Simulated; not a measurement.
# 2H-WOS monolayer in a perpendicular field

Wanted: the out-of-plane response of the 2H-WOS monolayer. A positive field points along +c.

Main program and level: unnamed code; plane-wave DFT, LDA, built-in PAW, in the first sound run; inputs show where later runs differ.

## (1) The structure

The cell holds 3 atoms: 1 S, 1 W and 1 O. Its edges and angles: a = 3.053 Å, b = 3.053 Å, c = 21.022 Å, α = 90.0°, β = 90.0°, γ = 120.0°. Vacuum lies along c.

## (2) Relaxing the slab

The starting cell is a guess, so the in-plane lattice and the atoms are relaxed first, with the slab cut off from its images along the normal. The program lengthens the vector along the normal by itself, so c and the volume that it reports differ from the typed ones.

Input file input.yaml:

```yaml
crystal:
  lattice:
    - [3.052956, 0.0, 0.0]
    - [-1.526478, 2.6439374526, 0.0]
    - [0.0, 0.0, 21.022203858]
  atoms:
    - { symbol: S, position: [0.3333333333, 0.6666666667, 0.4281187672] }
    - { symbol: W, position: [0.0, 0.0, 0.514321132] }
    - { symbol: O, position: [0.3333333333, 0.6666666667, 0.5718812328] }
  periodic: [true, true, false]
kpoints:
  mp_grid: { grid: [12, 12, 1] }
hamiltonian:
  xc: lda
scf:
  occupations: { method: fermi_dirac, width: 0.05 }
  convergence: { dr2_threshold: 1.0e-09 }
relax:
  f_tol: 0.004
  max_steps: 90
  cell: {}
output:
  write_potential: true
  write_density: true
  volumetric_format: npy
```

Started as:

```sh
> dft run input.yaml --threads 2 --pin off --max-ram 3072MiB --backend cpu --events-out ev --progress --plain --runs-dir out
```

Numbers of over 12 decimals in the logs are rounded to 6 here.

What it wrote:

```text
Warning: crystal.periodic: the lattice vector that does not repeat stood 0.000° off the slab's normal, 21.022 Å along it as the deck builds it. The run solves the slab on a vector along the normal, 29.844 Å long, with every atom where it was (on the deck's vector they left 18.00 Å outside them, and the widest stretch free of ions among them is 1.81 Å). A fractional position that the run reports is one of the run's ce [...]
Warning: relax.cell: scf.convergence.dr2_threshold = 1e-9 eV is looser than the 1.7690995624e-10 eV advised for a relaxation that steers and ends on the stress (1e-10 eV for each atom of the cell: 3, times the square of relax.cell.stress_2d_tol = 0.05 N/m over 13.0 Å (the atoms' height at the walk's start and 5 Å past either face), 3.840e-2 GPa, over a crystal's default 0.05). What an SCF threshold leaves in a stress goes as its square root, and in the free energy as the threshold itself, and one threshold admits the most on a small cell: [figures from the program's tests cut] Set scf.convergence.dr2_threshold to 1.7690995624e-10 eV or tighter. [rest of the remark cut]
crystal.periodic: the lattice vector that does not repeat stood 0.000° off the slab's normal, 21.022 Å along it as the deck builds it. The run solves the slab on a vector along the normal, 29.844 Å long, with every atom where it was (on the deck's vector they left 18.00 Å outside them, and the widest stretch free of ions among them is 1.81 Å). A fractional position that the run reports is one of the run's cell, which [...]
Engine: dft, x86_64-unknown-linux-gnu
Pseudopotentials: kind: paw
Pseudopotential: S, paw, valence charge 6, recommended cutoff 420 eV (normal), S.paw
Pseudopotential: W, paw, valence charge 14, recommended cutoff 420 eV (normal), W.paw
Pseudopotential: O, paw, valence charge 6, recommended cutoff 420 eV (normal), O.paw
Functional definition: SPW92
  exchange = slater_x
  correlation = pw_c
Crystal: 3 atoms, lattice volume = 240.899 Å³
Basis set: ecut = 420 eV, 4659 PW (Γ)
Bands: 17, of which v1, the nominal top of the filled ones, is band 13 counted from 1 (12 counted from 0)
Symmetry: 6 space group operations
Space group: P3m1 (ITA 156), of the structure as read, at distance tolerance 6.2e-5 Å
k-points: 19 of 144 (time reversal used)
Non-local potential: S, projectors of the file, l = 0: 2, l = 1: 2, l = 2: 2
Non-local potential: W, projectors of the file, l = 0: 3, l = 1: 2, l = 2: 2, l = 3: 1
Non-local potential: O, projectors of the file, l = 0: 2, l = 1: 2, l = 2: 1
PAW form: soft (Blöchl's): semilocal exchange-correlation on the pseudo side does not see the compensation charge
PAW frozen core: S, regenerated for the run's functional, and the local potential with it (the file was generated under x = pbe(κ = 0.804, μ = 0.219515), c = pbe(β = 0.066725))
PAW frozen core: W, regenerated for the run's functional, and the local potential with it (the file was generated under x = pbe(κ = 0.804, μ = 0.219515), c = pbe(β = 0.066725))
PAW frozen core: O, regenerated for the run's functional, and the local potential with it (the file was generated under x = pbe(κ = 0.804, μ = 0.219515), c = pbe(β = 0.066725))
PAW one-centre angular grid: S, 110 points (default); XC on 64 Gauss nodes
PAW one-centre angular grid: W, 590 points (default); XC on 64 Gauss nodes
PAW one-centre angular grid: O, 110 points (default); XC on 64 Gauss nodes
Initial density: superposition of atomic densities (neutral atoms: chi_scale 0, normalization atom), corrected by the library's trained network
Initial wavefunctions: pseudopotential atomic-orbital guess
Functional: x = slater, c = lda
SCF iter   1: F=—  HF=-11555.487381 eV  |F-HF|=—  |Δ(HF+E_count)|=         —  Δρ=7.24e-3  dr2=1.93e-1  ethr=1.77e-3  ⟨swp⟩=15.2  Hψ=3231  notcnv=0
preconditioner: auto → none  [insulator: Δε(μ)=1.352 eV  Ē_g=9.055 eV  σ=0.050 eV  W_gap=1.00  n_scr=16 (ndim 8)  ℏωp=10.2 eV  f_vac=0.783  D(μ)=0.00/eV (n_scr^D=0)  ε∞_Penn≈2.3]
SCF iter   2: F=—  HF=-11555.580787 eV  |F-HF|=—  |Δ(HF+E_count)|=   9.34e-2  Δρ=1.21e-2  dr2=8.51e-1  ethr=7.42e-4  ⟨swp⟩=4.2  Hψ=960  notcnv=0  recentre
SCF iter   3: F=—  HF=-11555.467716 eV  |F-HF|=—  |Δ(HF+E_count)|=   1.13e-1  Δρ=2.72e-3  dr2=8.56e-2  ethr=7.42e-4  ⟨swp⟩=3.8  Hψ=732  notcnv=0
SCF iter   4: F=—  HF=-11555.461231 eV  |F-HF|=—  |Δ(HF+E_count)|=   6.48e-3  Δρ=1.93e-3  dr2=4.81e-3  ethr=3.29e-4  ⟨swp⟩=2.4  Hψ=632  notcnv=0
SCF iter   5: F=—  HF=-11555.462594 eV  |F-HF|=—  |Δ(HF+E_count)|=   1.36e-3  Δρ=4.24e-4  dr2=1.07e-3  ethr=1.85e-5  ⟨swp⟩=3.4  Hψ=668  notcnv=0
SCF iter   6: F=—  HF=-11555.462598 eV  |F-HF|=—  |Δ(HF+E_count)|=   4.07e-6  Δρ=1.83e-4  dr2=1.00e-4  ethr=4.10e-6  ⟨swp⟩=2.3  Hψ=490  notcnv=0
SCF iter   7: F=—  HF=-11555.462622 eV  |F-HF|=—  |Δ(HF+E_count)|=   2.37e-5  Δρ=6.55e-5  dr2=2.26e-5  ethr=3.85e-7  ⟨swp⟩=3.3  Hψ=704  notcnv=0
SCF iter   8: F=—  HF=-11555.462621 eV  |F-HF|=—  |Δ(HF+E_count)|=   6.54e-7  Δρ=3.16e-5  dr2=7.90e-6  ethr=8.71e-8  ⟨swp⟩=2.6  Hψ=553  notcnv=0
SCF iter   9: F=—  HF=-11555.462617 eV  |F-HF|=—  |Δ(HF+E_count)|=   3.83e-6  Δρ=9.47e-6  dr2=7.58e-7  ethr=3.04e-8  ⟨swp⟩=3.1  Hψ=590  notcnv=0
SCF iter  10: F=—  HF=-11555.462579 eV  |F-HF|=—  |Δ(HF+E_count)|=   3.87e-5  Δρ=3.41e-6  dr2=1.86e-8  ethr=2.92e-9  ⟨swp⟩=3.4  Hψ=682  notcnv=0
SCF iter  11: F=-11555.462579 eV  HF=-11555.462579 eV  |F-HF|=5.84e-10  |Δ(HF+E_count)|=   3.63e-9  Δρ=7.83e-7  dr2=8.10e-10  ethr=3.85e-12  ⟨swp⟩=12.7  Hψ=3411  notcnv=0
SCF 1 converged in 11 iterations: F = -11555.462579 eV  dr2 = 8.10e-10
  greatest PAW one-centre occupation: 1.000 electrons in one spin orbital (limit 2), on the W atom at site 1 (counted from 0), in its partial waves of l = 0
relax step   1: F+E_penalty+E_count = -11555.46257853 eV  Δ(F+E_penalty+E_count) = +0.000e0 eV  max|allowed force component| = 3.642e0 eV/Å  Δτ_max = 0.0000 Å  P = -12.907 N/m  Ω = 240.899 Å³  fix = [c, alpha, beta]  reactions: c -0.000 N/m  (11 SCF iters, accepted)
Crystal: 3 atoms, lattice volume = 235.412 Å³
Basis set: ecut = 420 eV, 4527 PW (Γ)
Initial density: handed on by an earlier stage of this run
Initial wavefunctions: those handed on with the density
iter 1 solved again at ethr=7.33e-4 eV; its pass at ethr=3.10e-3 eV (dr2=1.91e-1 eV) is discarded
SCF iter   1: F=—  HF=-11556.141118 eV  |F-HF|=—  |Δ(HF+E_count)|=         —  Δρ=9.85e-3  dr2=2.08e-1  ethr=7.33e-4  ⟨swp⟩=2.1  Hψ=3469  notcnv=0
[...]
SCF iter   7: F=—  HF=-11556.151426 eV  |F-HF|=—  |Δ(HF+E_count)|=   4.76e-6  Δρ=1.97e-5  dr2=2.18e-6  ethr=7.25e-8  ⟨swp⟩=3.8  Hψ=717  notcnv=0
SCF iter   8: F=—  HF=-11556.151385 eV  |F-HF|=—  |Δ(HF+E_count)|=   4.09e-5  Δρ=7.38e-6  dr2=1.44e-7  ethr=8.40e-9  ⟨swp⟩=3.6  Hψ=681  notcnv=0
SCF iter   9: F=—  HF=-11556.151385 eV  |F-HF|=—  |Δ(HF+E_count)|=   7.80e-8  Δρ=1.61e-6  dr2=7.37e-9  ethr=5.52e-10  ⟨swp⟩=3.2  Hψ=686  notcnv=0
SCF iter  10: F=-11556.151385 eV  HF=-11556.151385 eV  |F-HF|=1.46e-11  |Δ(HF+E_count)|=   4.78e-9  Δρ=4.80e-7  dr2=6.40e-10  ethr=3.85e-12  ⟨swp⟩=12.8  Hψ=3620  notcnv=0
SCF 3 converged in 10 iterations: F = -11556.151385 eV  dr2 = 6.40e-10
relax step   3: F+E_penalty+E_count = -11556.15138508 eV  Δ(F+E_penalty+E_count) = -6.969e-2 eV  max|allowed force component| = 3.028e-1 eV/Å  Δτ_max = 0.0615 Å  P = +1.857 N/m  Ω = 221.977 Å³  energy of the carried Pulay correction = +9.073e-3 eV  fix = [c, alpha, beta]  reactions: c +0.000 N/m  (10 SCF iters, accepted)
[...]
relax step   4: F+E_penalty+E_count = -11556.16099088 eV  Δ(F+E_penalty+E_count) = -9.606e-3 eV  max|allowed force component| = 7.965e-2 eV/Å  Δτ_max = 0.0200 Å  P = -0.254 N/m  Ω = 226.140 Å³  energy of the carried Pulay correction = +7.013e-3 eV  fix = [c, alpha, beta]  reactions: c -0.000 N/m  (10 SCF iters, accepted)
[...]
relax step   5: F+E_penalty+E_count = -11556.16133434 eV  Δ(F+E_penalty+E_count) = -3.435e-4 eV  max|allowed force component| = 1.814e-2 eV/Å  Δτ_max = 0.0015 Å  P = +0.039 N/m  Ω = 225.781 Å³  energy of the carried Pulay correction = +7.190e-3 eV  fix = [c, alpha, beta]  reactions: c +0.000 N/m  (7 SCF iters, accepted)
[...]
relax step   6: F+E_penalty+E_count = -11556.16132562 eV  Δ(F+E_penalty+E_count) = +8.711e-6 eV  max|allowed force component| = 4.785e-3 eV/Å  Δτ_max = 0.0007 Å  P = -0.015 N/m  Ω = 225.815 Å³  energy of the carried Pulay correction = +7.173e-3 eV  fix = [c, alpha, beta]  reactions: c -0.000 N/m  (6 SCF iters, accepted)
[...]
relax step   7: F+E_penalty+E_count = -11556.16133353 eV  Δ(F+E_penalty+E_count) = -7.907e-6 eV  max|allowed force component| = 6.388e-5 eV/Å  Δτ_max = 0.0001 Å  P = +0.000 N/m  Ω = 225.800 Å³  energy of the carried Pulay correction = +7.180e-3 eV  fix = [c, alpha, beta]  reactions: c +0.000 N/m  (5 SCF iters, accepted)
[...]
relax step   8: F+E_penalty+E_count = -11556.15641473 eV  Δ(F+E_penalty+E_count) = +4.919e-3 eV  max|allowed force component| = 1.672e-3 eV/Å  Δτ_max = 0.0000 Å  P = -0.129 N/m  Ω = 225.800 Å³  fix = [c, alpha, beta]  reactions: c -0.000 N/m  stress off target by 1.29e-1 N/m on what of the cell is left free  SCF on the basis re-selected at this cell (its energy is not comparable with the rows above)  (7 SCF iters)
[...]
relax step   9: F+E_penalty+E_count = -11556.15653832 eV  Δ(F+E_penalty+E_count) = -1.236e-4 eV  max|allowed force component| = 8.414e-4 eV/Å  Δτ_max = 0.0004 Å  P = -0.006 N/m  Ω = 225.600 Å³  energy of the carried Pulay correction = +9.530e-5 eV  fix = [c, alpha, beta]  reactions: c -0.000 N/m  (7 SCF iters, accepted)
iter 1 solved again at ethr=2.17e-7 eV; its pass at ethr=3.10e-3 eV (dr2=5.64e-5 eV) is discarded
SCF iter   1: F=—  HF=-11556.156485 eV  |F-HF|=—  |Δ(HF+E_count)|=         —  Δρ=3.27e-6  dr2=7.70e-9  ethr=2.17e-7  ⟨swp⟩=6.9  Hψ=5332  notcnv=0
eigensolver tolerance schedule: the retry pair's looser diagonalisation over-reported the residual by 7324.21 of it (diagonalisation noise at 1.05 of the residual, at the tolerance the schedule requests for it); recorded, not acted on — ethr = c·dr2/N_el stays at c = 1.0e-1
SCF iter   2: F=—  HF=-11556.156447 eV  |F-HF|=—  |Δ(HF+E_count)|=   3.83e-5  Δρ=2.34e-6  dr2=1.96e-8  ethr=2.96e-11  ⟨swp⟩=7.5  Hψ=1467  notcnv=0
SCF iter   3: F=—  HF=-11556.156447 eV  |F-HF|=—  |Δ(HF+E_count)|=   2.02e-9  Δρ=1.09e-6  dr2=2.78e-9  ethr=2.96e-11  ⟨swp⟩=2.8  Hψ=519  notcnv=0
SCF iter   4: F=-11556.156447 eV  HF=-11556.156447 eV  |F-HF|=5.55e-10  |Δ(HF+E_count)|=  2.22e-10  Δρ=5.80e-7  dr2=7.16e-10  ethr=3.85e-12  ⟨swp⟩=16.1  Hψ=3545  notcnv=0
SCF 10 converged in 4 iterations: F = -11556.156447 eV  dr2 = 7.16e-10
relax step  10: F+E_penalty+E_count = -11556.15644685 eV  Δ(F+E_penalty+E_count) = +9.147e-5 eV  max|allowed force component| = 8.426e-4 eV/Å  Δτ_max = 0.0000 Å  P = -0.008 N/m  Ω = 225.600 Å³  fix = [c, alpha, beta]  reactions: c -0.000 N/m  stress off target by 7.97e-3 N/m on what of the cell is left free  SCF on the basis re-selected at this cell (its energy is not comparable with the rows above)  (4 SCF iters)
basis re-selected at this cell: Δ(F+E_penalty+E_count) = +9.147e-5 eV, ΔP = -0.001 N/m vs the last step (what re-selecting the basis moved, of the pressure what is left beyond the Pulay correction that the steps carried, after the strain that the cell walked since its last selection, with what the two solves' SCF thresholds leave and, on support functions, any second-order correction that the steps lacked; it is no m [...]
WARN: The output density's exchange-correlation potential varies sharply where the density is thin. Do not read a vacuum level from v_tot or v_xc, or from such a field of the output density. On a cell that repeats whose density bears no net charge and no dipole along the vacuum's axis use v_es (v_loc + v_h of the components); under efield.dipole_correction with no amplitude use v_es + v_field, which holds any externa [...]
SCF converged after 4 iterations
Free energy (F): -11556.156447 eV
Harris-Foulkes:  -11556.156447 eV  (|F-HF|=5.55e-10)
Internal energy: -11556.156447 eV  (E = F + TS)
E sigma→0 (E₀):  -11556.156447 eV
Fermi energy:    -5.041339 eV
--- Per-component energies (eV) ---
  E_band       = -663.523811
  E_kinetic    = 736.147679
  E_local      = -51686.169955  (includes V_loc(G=0)·N_el)
  E_nonlocal   = 84.986783
  E_hartree    = 25397.636340
  E_xc         = -435.118944
  E_vxc        = -421.551881  (∫ρ·V_xc dr)
  E_paw        = -9025.277230  (= ΣΔE_a)
  E_vpaw       = -172.208992  (= ΣTr[D̂ρ^β])
  E_aug_tail   = 0.002440  (compensation charges beyond the density's cutoff)
  E_ewald      = 23371.103168
  E_core_change = 0.533272  (= ΣΔE_core)
  E_smearing   = -0.000000  (= −TS)
  E_closure    = -0.000000  (closes the sum)
  Σ components = -11556.156447   (vs F -11556.156447, Δ=0.00e0)
--- Forces (eV/Å), atoms counted from 1 ---
  atom   1  S     -0.00000000     0.00000000    -0.00091118
  atom   2  W     -0.00000000    -0.00000000     0.00077080
  atom   3  O      0.00000000     0.00000000    -0.00006533
  max |Σ_I F_I| component: 2.06e-4 eV/Å
--- 2D stress c σ (N/m, compression-positive) ---
       -0.007966      -0.000000       0.000000
        0.000000      -0.007966      -0.000000
        0.000000      -0.000000      -0.000000
  P = ½ c Tr σ = -0.0080 N/m
--- Band table (eV; the first three rows and the last of 19) ---
  k-point 0: bands = [... 9 lower, -9.5317, -8.0599, -8.0599, -5.8638, -3.3702, -3.3702, -2.7931, -2.7931]
  k-point 1: bands = [... 9 lower, -9.5134, -8.3170, -8.1743, -5.9854, -3.4963, -3.3514, -3.0183, -2.6523]
  k-point 2: bands = [... 9 lower, -9.8158, -8.6766, -8.3801, -6.4472, -3.7311, -3.3915, -3.0967, -2.2024]
  k-point 18: bands = [... 9 lower, -10.9826, -10.2035, -9.0971, -6.8590, -4.1950, -2.6756, -1.5732, -0.7953]
  the weakly bound empty levels are not read free of the cell's end (no_gap_told)
--- Relaxed structure (8 steps of the walk, 8 accepted, 2 SCFs on fresh bases) ---
  F+E_penalty+E_count = -11556.15644685 eV   max|allowed force component| = 8.426e-4 eV/Å   (the final SCF, on the basis selected at the relaxed cell)
  cell:  # Å, volume = 225.6001 Å³
    - [2.954424, 0, 0]
    - [-1.477212, 2.558606, 0]
    - [0, 0, 29.844408]
  atoms:
    - { symbol: S, position: [0.333333, 0.666667, 0.306513] }
    - { symbol: W, position: [2.438716596400137e-17, 4.877433193123392e-17, 0.360923] }
    - { symbol: O, position: [0.333333, 0.666667, 0.399243] }
```

Elapsed: 67 s, on 2 threads of AMD EPYC 7R43, shared host; peak memory 0.48 GiB.

Relaxation path:

```csv
step,energy less that of the first step (eV),largest force component (eV/Å),volume (Å³)
1,0.0000,3.6418,240.90
2,-0.6191,1.1128,235.41
3,-0.6888,0.3028,221.98
4,-0.6984,0.0797,226.14
5,-0.6988,0.0181,225.78
6,-0.6987,0.0048,225.81
7,-0.6988,0.0001,225.80
8*,-0.6938,0.0017,225.80
9,-0.6940,0.0008,225.60
10*,-0.6939,0.0008,225.60
```

Relaxation steps marked * repeat the geometry before them on a plane-wave basis chosen anew for their cell, so energy and pressure can jump there.

Forces are held to the 6 operations that the run works with; a distortion that breaks them can't arise in this run.

```csv
cell as run,before,after,change
a (Å),3.053,2.954,-3.2 %
b (Å),3.053,2.954,-3.2 %
```

The atoms that moved most (Å, along periodic axes as changes of fractional coordinates times the final cell, across vacuum about the mean position):

```csv
atom,dx,dy,dz,length
S1,0.000,0.000,0.148,0.148
O3,0.000,0.000,-0.107,0.107
W2,0.000,0.000,-0.041,0.041
```

The relaxed structure:

```xyz
3
Lattice="2.9544 0.0000 0.0000 -1.4772 2.5586 0.0000 0.0000 0.0000 29.8444" Properties=species:S:1:pos:R:3
S     0.0000    1.7057    9.1477
W     0.0000    0.0000   10.7715
O     0.0000    1.7057   11.9152
```

The lattice constant a goes from 3.053 to 2.954 Å.

(Continued in part 2 of 4.)

[Logs are printed without paths, hosts, clocks, repeated set-up lines and the standing remarks that a program may print on its own settings, such as how far it seeks lower states.]

[Hosts, paths, dates, database ids (printed as entryN), source tags and the programs' standing remarks are cut or masked in the printed files.]

[Maps of the electrostatic potential energy from the program leave out the sawtooth potential of an applied field or a dipole correction, so their vacuum need not be flat; planar profiles and work functions include it.]
